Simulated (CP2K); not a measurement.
# Inner-shell spectrum of phosphinine

Aim: the absorption lines of gas-phase phosphinine (C K edge), atom by atom, and how they depend on functional, basis and the core-level correction.

Main program and level: CP2K 2026.2; linear-response TDDFT with core-valence separation, all-electron GAPW.

## 1. The structure

Bond lengths: C1–C2 1.404 Å, C2–C3 1.393 Å, C3–P4 1.836 Å, P4–C5 1.836 Å, C1–C6 1.404 Å, C5–C6 1.393 Å, C1–H7 1.091 Å, C2–H8 1.091 Å, C3–H9 1.086 Å, C5–H10 1.086 Å, C6–H11 1.091 Å. Angles: C1–C2–C3 124.8°, C1–C2–H8 117.6°, C3–C2–H8 117.6°, C2–C1–C6 123.7°, C2–C1–H7 118.2°, C6–C1–H7 118.2°, C2–C3–P4 123.7°, C2–C3–H9 119.6°, P4–C3–H9 116.7°, C3–P4–C5 99.3°, P4–C5–C6 123.7°, P4–C5–H10 116.7°, C6–C5–H10 119.6°, C1–C6–C5 124.8°.

## 2. Relaxing the start structure

The start structure is a rough guess, built from the bonding pattern.

run.inp reads:

```
&GLOBAL
  PROJECT mol
  RUN_TYPE GEO_OPT
  PRINT_LEVEL LOW
  PREFERRED_DIAG_LIBRARY SCALAPACK
&END GLOBAL
&MOTION
  &GEO_OPT
    OPTIMIZER BFGS
    MAX_ITER 60
    MAX_FORCE 6.0E-4
    MAX_DR 6.0E-3
    RMS_DR 3.0E-3
  &END GEO_OPT
&END MOTION
&FORCE_EVAL
  &DFT
    BASIS_SET_FILE_NAME BASIS_MOLOPT_UZH
    POTENTIAL_FILE_NAME POTENTIAL_UZH
    CHARGE 0
    &MGRID
      CUTOFF 320
      REL_CUTOFF 40
    &END MGRID
    &SCF
      EPS_SCF 1.0E-6
      MAX_SCF 60
    &END SCF
    &XC
      &XC_FUNCTIONAL PBE
      &END XC_FUNCTIONAL
    &END XC
  &END DFT
  &SUBSYS
    &CELL
      ABC 12 12 12
      PERIODIC XYZ
    &END CELL
    &TOPOLOGY
      &CENTER_COORDINATES
      &END CENTER_COORDINATES
    &END TOPOLOGY
    &COORD
      C    -0.249200    1.116300    0.056500
      C    -1.312600    0.202900   -0.017100
      C    -1.169600   -1.180500   -0.090700
      P     0.454700   -2.036800   -0.103200
      C     1.561600   -0.575500    0.001800
      C     1.102600    0.737900    0.064700
      H    -0.486500    2.179500    0.110400
      H    -2.326400    0.606800   -0.016500
      H    -2.053400   -1.809900   -0.144700
      H     2.629800   -0.772400    0.013900
      H     1.849000    1.531700    0.124800
    &END COORD
    &KIND C
      BASIS_SET TZV2P-MOLOPT-PBE-GTH-q4
      POTENTIAL GTH-PBE-q4
    &END KIND
    &KIND P
      BASIS_SET TZV2P-MOLOPT-PBE-GTH-q5
      POTENTIAL GTH-PBE-q5
    &END KIND
    &KIND H
      BASIS_SET TZV2P-MOLOPT-PBE-GTH-q1
      POTENTIAL GTH-PBE-q1
    &END KIND
  &END SUBSYS
&END FORCE_EVAL
```

Command:

```console
OMP_NUM_THREADS=2 cp2k.psmp -i run.inp -o run.out
```

Numbers of over 12 decimals in the logs are rounded to 6 here.

What it wrote:

```text
 [... set-up and first SCF ...]
    18 DIIS/Diag.  0.81E-06    1.7     0.00000099       -37.9567437144 -6.61E-13
  *** SCF run converged in    18 steps ***
  Electronic density on regular grids:        -30.0000000000        0.0000000000
  Core density on regular grids:               29.9999999973       -0.0000000027
  Total charge density on r-space grids:       -0.0000000027
  Total charge density g-space grids:          -0.0000000027
  Overlap energy of the core charge distribution:               2.4837e-06
[...]
Total charge density on r-space grids:       -0.0000000026
  Total charge density g-space grids:          -0.0000000026
  Overlap energy of the core charge distribution:               2.38676e-06
  Self energy of the core charge distribution:                -90.086128
  Core Hamiltonian energy:                                     26.740256
  Hartree energy:                                              37.476243
  Exchange-correlation energy:                                -12.095119
  Total energy:                                               -37.964747
 ENERGY| Total FORCE_EVAL ( QS ) energy [hartree]            -37.964747
```

Run time: 3.3 min. Hardware: 2 threads of Arm Neoverse N1, shared host; peak memory 0.98 GiB.

The optimisation converged. Bond lengths (Å): C1–C2 1.399, C1–C6 1.399, C2–C3 1.395, C3–P4 1.739, P4–C5 1.739, C5–C6 1.395, C–H 1.090 to 1.093.

## 3. C K edge, PBEh(45%), aug-cc-pVDZ

One atom of each bonding pattern is excited: C1 (bonded to 2 C and H), C2 (bonded to 2 C and H), counted 2 times and C3 (bonded to C, P and H), counted 2 times.

run.inp reads:

```
&GLOBAL
  PROJECT mol
  RUN_TYPE ENERGY
  PRINT_LEVEL LOW
  PREFERRED_DIAG_LIBRARY SCALAPACK
&END GLOBAL
&FORCE_EVAL
  &DFT
    BASIS_SET_FILE_NAME EMSL_BASIS_SETS
    POTENTIAL_FILE_NAME POTENTIAL
    AUTO_BASIS RI_XAS MEDIUM
    CHARGE 0
    &MGRID
      CUTOFF 300
      REL_CUTOFF 50
      NGRIDS 5
    &END MGRID
    &QS
      METHOD GAPW
    &END QS
    &POISSON
      PERIODIC NONE
      PSOLVER WAVELET
    &END POISSON
    &SCF
      SCF_GUESS ATOMIC
      EPS_SCF 1.0E-07
      MAX_SCF 60
    &END SCF
    &XC
      &XC_FUNCTIONAL
        &HYB_GGA_XC_PBEH
          _BETA 0.45
        &END HYB_GGA_XC_PBEH
      &END XC_FUNCTIONAL
      &HF
        FRACTION 0.45
        &MEMORY
          MAX_MEMORY 3600
        &END MEMORY
      &END HF
    &END XC
    &XAS_TDP
      &DONOR_STATES
        DEFINE_EXCITED BY_INDEX
        ATOM_LIST 1 2 3
        STATE_TYPES 1s 1s 1s
        N_SEARCH 10
        LOCALIZE
      &END DONOR_STATES
      TAMM_DANCOFF T
      N_EXCITED 30
      GRID C 150 200
      &KERNEL
        RI_REGION 3
        &XC_FUNCTIONAL
          &HYB_GGA_XC_PBEH
            _BETA 0.45
          &END HYB_GGA_XC_PBEH
        &END XC_FUNCTIONAL
        &EXACT_EXCHANGE
          FRACTION 0.45
        &END EXACT_EXCHANGE
      &END KERNEL
    &END XAS_TDP
    &LOCALIZE
    &END LOCALIZE
  &END DFT
  &SUBSYS
    &CELL
      ABC 13 13 13
      PERIODIC NONE
    &END CELL
    &TOPOLOGY
      &CENTER_COORDINATES
      &END CENTER_COORDINATES
    &END TOPOLOGY
    &COORD
      C    -0.251524    1.126048    0.056288
      C    -1.302419    0.205567   -0.017139
      C    -1.104669   -1.173724   -0.088472
      P     0.440437   -1.972228   -0.099084
      C     1.500058   -0.596594   -0.000346
      C     1.091787    0.736009    0.063597
      H    -0.488246    2.188768    0.110262
      H    -2.324878    0.590841   -0.017404
      H    -1.987276   -1.816118   -0.143079
      H     2.572914   -0.805366    0.011533
      H     1.853816    1.516798    0.123845
    &END COORD
    &KIND C
      BASIS_SET aug-cc-pVDZ
      POTENTIAL ALL
    &END KIND
    &KIND P
      BASIS_SET aug-cc-pVDZ
      POTENTIAL ALL
    &END KIND
    &KIND H
      BASIS_SET aug-cc-pVDZ
      POTENTIAL ALL
    &END KIND
  &END SUBSYS
&END FORCE_EVAL
```

What it wrote:

```text
[banner, memory and clock lines left out]
 [... set-up lines ...]
 [... banner ...]
 TOTAL NUMBERS AND MAXIMUM NUMBERS
  Total number of            - Atomic kinds:                                   3
                             - Atoms:                                         11
                             - Shell sets:                                    73
                             - Shells:                                        81
                             - Primitive Cartesian functions:                144
                             - Cartesian basis functions:                    199
                             - Spherical basis functions:                    187
  Maximum angular momentum of the orbital basis functions:                     2
 SCF PARAMETERS         Density guess:                                    ATOMIC
                        max_scf:                                              60
                        max_scf_history:                                       0
                        max_diis:                                              4
                        eps_scf:                                        1.00E-07
                        eps_scf_history:                                0.00E+00
                        eps_diis:                                       1.00E-01
                        eps_eigval:                                     1.00E-05
                        level_shift [a.u.]:                             0.000000
                        Mixing method:                           DIRECT_P_MIXING
                        No outer SCF
 Extrapolation method: initial_guess
 Number of electrons:                                                         50
 Number of occupied orbitals:                                                 25
 Number of molecular orbitals:                                                25
 Number of orbital functions:                                                187
 Number of independent orbital functions:                                    187
 SCF WAVEFUNCTION OPTIMIZATION
  Step     Update method      Time    Convergence         Total energy    Change
     1 P_Mix/Diag. 0.40E+00   25.5     2.12806028      -536.2926601390 -5.36E+02
     2 P_Mix/Diag. 0.40E+00    4.9     1.19008057      -535.3958206467  8.97E-01
     3 P_Mix/Diag. 0.40E+00    4.9     0.69111556      -534.9904264905  4.05E-01
     4 P_Mix/Diag. 0.40E+00    5.0     0.40706771      -534.7968693017  1.94E-01
     5 P_Mix/Diag. 0.40E+00    5.2     0.24582463      -534.6991600769  9.77E-02
     6 P_Mix/Diag. 0.40E+00    5.1     0.14936952      -534.6473719675  5.18E-02
     7 P_Mix/Diag. 0.40E+00    5.1     0.09086971      -534.6188445413  2.85E-02
     8 DIIS/Diag.  0.16E-02    5.1     0.06060477      -534.6026801979  1.62E-02
     9 DIIS/Diag.  0.11E-03    4.9     0.00011968      -534.5798808453  2.28E-02
    10 DIIS/Diag.  0.11E-03    4.9     0.00036293      -534.5798808373  8.00E-09
    11 DIIS/Diag.  0.41E-04    4.8     0.00013497      -534.5798809237 -8.64E-08
    12 DIIS/Diag.  0.17E-04    4.9     0.00006069      -534.5798809374 -1.37E-08
    13 DIIS/Diag.  0.10E-04    4.9     0.00000968      -534.5798809382 -7.64E-10
    14 DIIS/Diag.  0.52E-05    4.9     0.00001120      -534.5798809383 -1.13E-10
    15 DIIS/Diag.  0.12E-05    5.0     0.00000308      -534.5798809384 -4.76E-11
    16 DIIS/Diag.  0.68E-06    4.9     0.00000099      -534.5798809384 -2.39E-12
    17 DIIS/Diag.  0.19E-06    5.0     0.00000041      -534.5798809384 -1.71E-12
    18 DIIS/Diag.  0.75E-07    4.9     0.00000014      -534.5798809384  1.14E-13
    19 DIIS/Diag.  0.44E-07    5.0     0.00000004      -534.5798809384  5.68E-13
  *** SCF run converged in    19 steps ***
  Electronic density on regular grids:        -34.0969803807       15.9030196193
  Core density on regular grids:               50.0000000000       -0.0000000000
  Hard and soft densities (Lebedev):         -227.8351181247     -211.9320981125
  Total Rho_soft + Rho1_hard - Rho1_soft      -50.0000003929
  Total charge density (r-space):              -0.0000003929
  Total Rho_soft + Rho0_soft (g-space):        -0.0000003602
  Overlap energy of the core charge distribution:               9.05711e-06
  Self energy of the core charge distribution:               -300.223843
  Core Hamiltonian energy:                                   -228.160751
  Hartree energy:                                             101.176768
  Exchange-correlation energy:                                 -9.156050
  Hartree-Fock Exchange energy:                               -22.627639
  GAPW| Exc from hard and soft atomic rho1:                   -20.100680
  GAPW| local Eh = 1 center integrals:                        -55.487697
  Total energy:                                              -534.579881
  !===========================================================================!
  !                              XAS TDP                                      !
  !    Starting TDDFPT driven X-rays absorption spectroscopy calculations     !
  !===========================================================================!
  # Create and initialize the XAS_TDP environment
 LOCALIZE| The spread relative to a set of orbitals is computed
 LOCALIZE| Orbitals to be localized: Those with index between          1 and       10
 LOCALIZE| Spread defined by the Berry phase operator
 LOCALIZE| Optimal unitary transformation generated by Jacobi algorithm
  XAS_TDP| Reference calculation: Restricted Closed-Shell Kohn-Sham
  XAS_TDP| Tamm-Dancoff Approximation (TDA): On
  XAS_TDP| Transition Dipole Representation: VELOCITY
  XAS_TDP| EPS_PGF_XAS: 1.0E-05 (= EPS_PGF_ORB)
  XAS_TDP| EPS_FILTER: 1.0E-10
  XAS_TDP| Radial Grid(s) Info: Kind,  na,  nr
                                   C, 150, 200
  XAS_TDP| RI Region's Radius:  3.00 Ang
  XAS_TDP| XC Kernel Functional(s) used for the kernel:
 [... set-up lines ...]
  XAS_TDP| Exact Exchange Kernel: Yes
  EXACT_EXCHANGE| Scale: 0.450
  EXACT_EXCHANGE| Potential : Coulomb
  EXACT_EXCHANGE| EPS_SCREENING: 1.0E-08
  XAS_TDP| Overlap matrix occupation:  1.00
  # Localizing core orbitals for better identification
    Spread Functional     sum_in -w_i ln(|z_in|^2)    sum_in w_i(1-|z_in|^2)
                          sum_in w_i(1-|z_in|^2)/n
    Initial Spread (Berry) :                29.4203536621       26.0184914237
                                             2.6018491424
    Localization by iterative Jacobi rotation
    Localization  for spin   1 converged in   4378 iterations
    Spread Functional     sum_in -w_i ln(|z_in|^2)    sum_in w_i(1-|z_in|^2)
                          sum_in w_i(1-|z_in|^2)/n
    Total Spread (Berry) :                   1.4609755493        1.4579476451
                                             0.1457947645
  # Diagonalize localized MOs wrt the KS matrix in the subspace of each excited
    atom for better donor state identification.
  # Assign the relevant subset of the   10  lowest energy MOs to excited atoms
                    Associated    Associated        Distance to   MO spread (Ang^2)
  Spin  MO index    atom index     atom kind    MO center (Ang)   -w_i ln(|z_ij|^2)
     1         2             2             C          2.020E-06           2.756E-02
     1         5             3             C          3.267E-05           2.756E-02
     1         6             1             C          3.378E-07           2.757E-02
  # Integrating the xc kernel on the atomic grids ...
      Excited atom, natoms in RI_REGION:
                 1                    8
                 2                    9
                 3                    8
  # Computing the RI 3-center Coulomb integrals ...
  # Computing the RI 3-center Exchange integrals for batch    1(/   2) of 2 atoms of kind: C
  # Start of calculations for donor state of type 1s for atom   2 of kind C
    The following localized MO(s) have been associated with the donor state(s)
    based on the overlap with the components of a minimal STO basis:
                                             Spin   MO index     overlap(sum)
                                                1          2          0.97913
    The next best overlap for spin 1 is 0.00000 for MO with index    1
    Mulliken population analysis retricted to the associated MO(s) yields:
                                                  Spin  MO index     charge
                                                     1         2      0.978
    Calculations done:
    First singlet XAS excitation energy (eV):                281.302577
  # Start of calculations for donor state of type 1s for atom   3 of kind C
    The following localized MO(s) have been associated with the donor state(s)
    based on the overlap with the components of a minimal STO basis:
                                             Spin   MO index     overlap(sum)
                                                1          5          0.98201
    The next best overlap for spin 1 is 0.00000 for MO with index    1
    Mulliken population analysis retricted to the associated MO(s) yields:
                                                  Spin  MO index     charge
                                                     1         5      0.981
    Calculations done:
    First singlet XAS excitation energy (eV):                280.873690
  # Computing the RI 3-center Exchange integrals for batch    2(/   2) of 1 atoms of kind: C
  # Start of calculations for donor state of type 1s for atom   1 of kind C
    The following localized MO(s) have been associated with the donor state(s)
    based on the overlap with the components of a minimal STO basis:
                                             Spin   MO index     overlap(sum)
                                                1          6          0.97972
    The next best overlap for spin 1 is 0.00000 for MO with index    1
    Mulliken population analysis retricted to the associated MO(s) yields:
                                                  Spin  MO index     charge
                                                     1         6      0.978
    Calculations done:
    First singlet XAS excitation energy (eV):                281.013001
  !===========================================================================!
  !     End of TDDFPT driven X-rays absorption spectroscopy calculations      !
  !===========================================================================!
 ENERGY| Total FORCE_EVAL ( QS ) energy [hartree]           -534.579881
```

Elapsed: 2.4 min, on 2 threads; peak memory 2 GiB; 4.3 min of CPU time.

187 basis functions. The leading line of an atom is its first one with 35 % of the strongest within 2.5 eV of its lowest line over the strength cut. The first lines with a strength over 0.0015, states within 0.01 eV together:

```
                              atom  energy (eV)  states  strength, one atom
          C1 (bonded to 2 C and H)       281.01       1              0.0485
                                         284.35       1              0.0112
                                         285.59       1              0.0035
                                         286.02       1              0.0094
                                         286.24       1              0.0016
                                         286.78       1              0.0025
                                         287.08       1              0.0065
 C2 (bonded to 2 C and H), 2 alike       281.30       1              0.0523
                                         284.46       1              0.0112
                                         285.61       1              0.0016
                                         285.73       1              0.0016
                                         286.30       1              0.0022
                                         286.33       1              0.0026
                                         286.78       1              0.0094
C3 (bonded to C, P and H), 2 alike       280.87       1              0.0511
                                         284.50       1              0.0098
                                         285.24       1              0.0070
                                         285.54       1              0.0089
                                         285.99       1              0.0037
                                         286.21       1              0.0035
                                         286.35       1              0.0022
```

On this uncorrected scale the thresholds (GW2X ionisation energy less its shift, from the run below) lie at C1 286.5, C2 286.6 and C3 286.5 eV; lines above them are discretised continuum.

Broadened with Gaussians of full width 0.5 eV, alike atoms added (oscillator strength per eV; rows of zeros left out):

```
E (eV)    sum     C1     C2     C3
280.25  0.003  0.000  0.000  0.003
280.50  0.047  0.005  0.000  0.041
280.75  0.211  0.042  0.007  0.161
281.00  0.322  0.090  0.071  0.160
281.25  0.279  0.049  0.189  0.041
281.50  0.137  0.007  0.128  0.003
281.75  0.022  0.000  0.022  0.000
282.00  0.001  0.000  0.001  0.000
282.50  0.001  0.000  0.001  0.001
282.75  0.004  0.000  0.001  0.003
283.00  0.003  0.000  0.000  0.002
283.25  0.001  0.000  0.000  0.001
283.75  0.001  0.000  0.000  0.000
284.00  0.012  0.006  0.004  0.002
284.25  0.064  0.019  0.026  0.019
284.50  0.094  0.016  0.041  0.037
284.75  0.040  0.003  0.017  0.020
285.00  0.020  0.000  0.002  0.017
285.25  0.043  0.002  0.002  0.040
285.50  0.063  0.007  0.009  0.047
285.75  0.060  0.013  0.013  0.034
286.00  0.064  0.020  0.014  0.030
286.25  0.068  0.013  0.024  0.030
286.50  0.065  0.005  0.033  0.026
286.75  0.076  0.009  0.044  0.024
287.00  0.078  0.016  0.036  0.027
287.25  0.089  0.017  0.029  0.042
287.50  0.087  0.010  0.024  0.054
287.75  0.051  0.003  0.013  0.035
288.00  0.029  0.002  0.010  0.017
288.25  0.037  0.005  0.017  0.016
288.50  0.052  0.010  0.018  0.024
288.75  0.065  0.014  0.019  0.031
289.00  0.067  0.020  0.027  0.019
289.25  0.042  0.015  0.018  0.010
289.50  0.021  0.005  0.006  0.010
289.75  0.040  0.012  0.011  0.017
```

(Continued in part 2 of 2.)

[Banner, clock and machine lines of the logs are left out without a mark of their own.]

[Logs are printed without paths, hosts, clocks, repeated set-up lines and the standing remarks that a program may print on its own settings, such as how far it seeks lower states.]

[Hosts, paths, dates, database ids (printed as entryN), source tags and the programs' standing remarks are cut or masked in the printed files.]
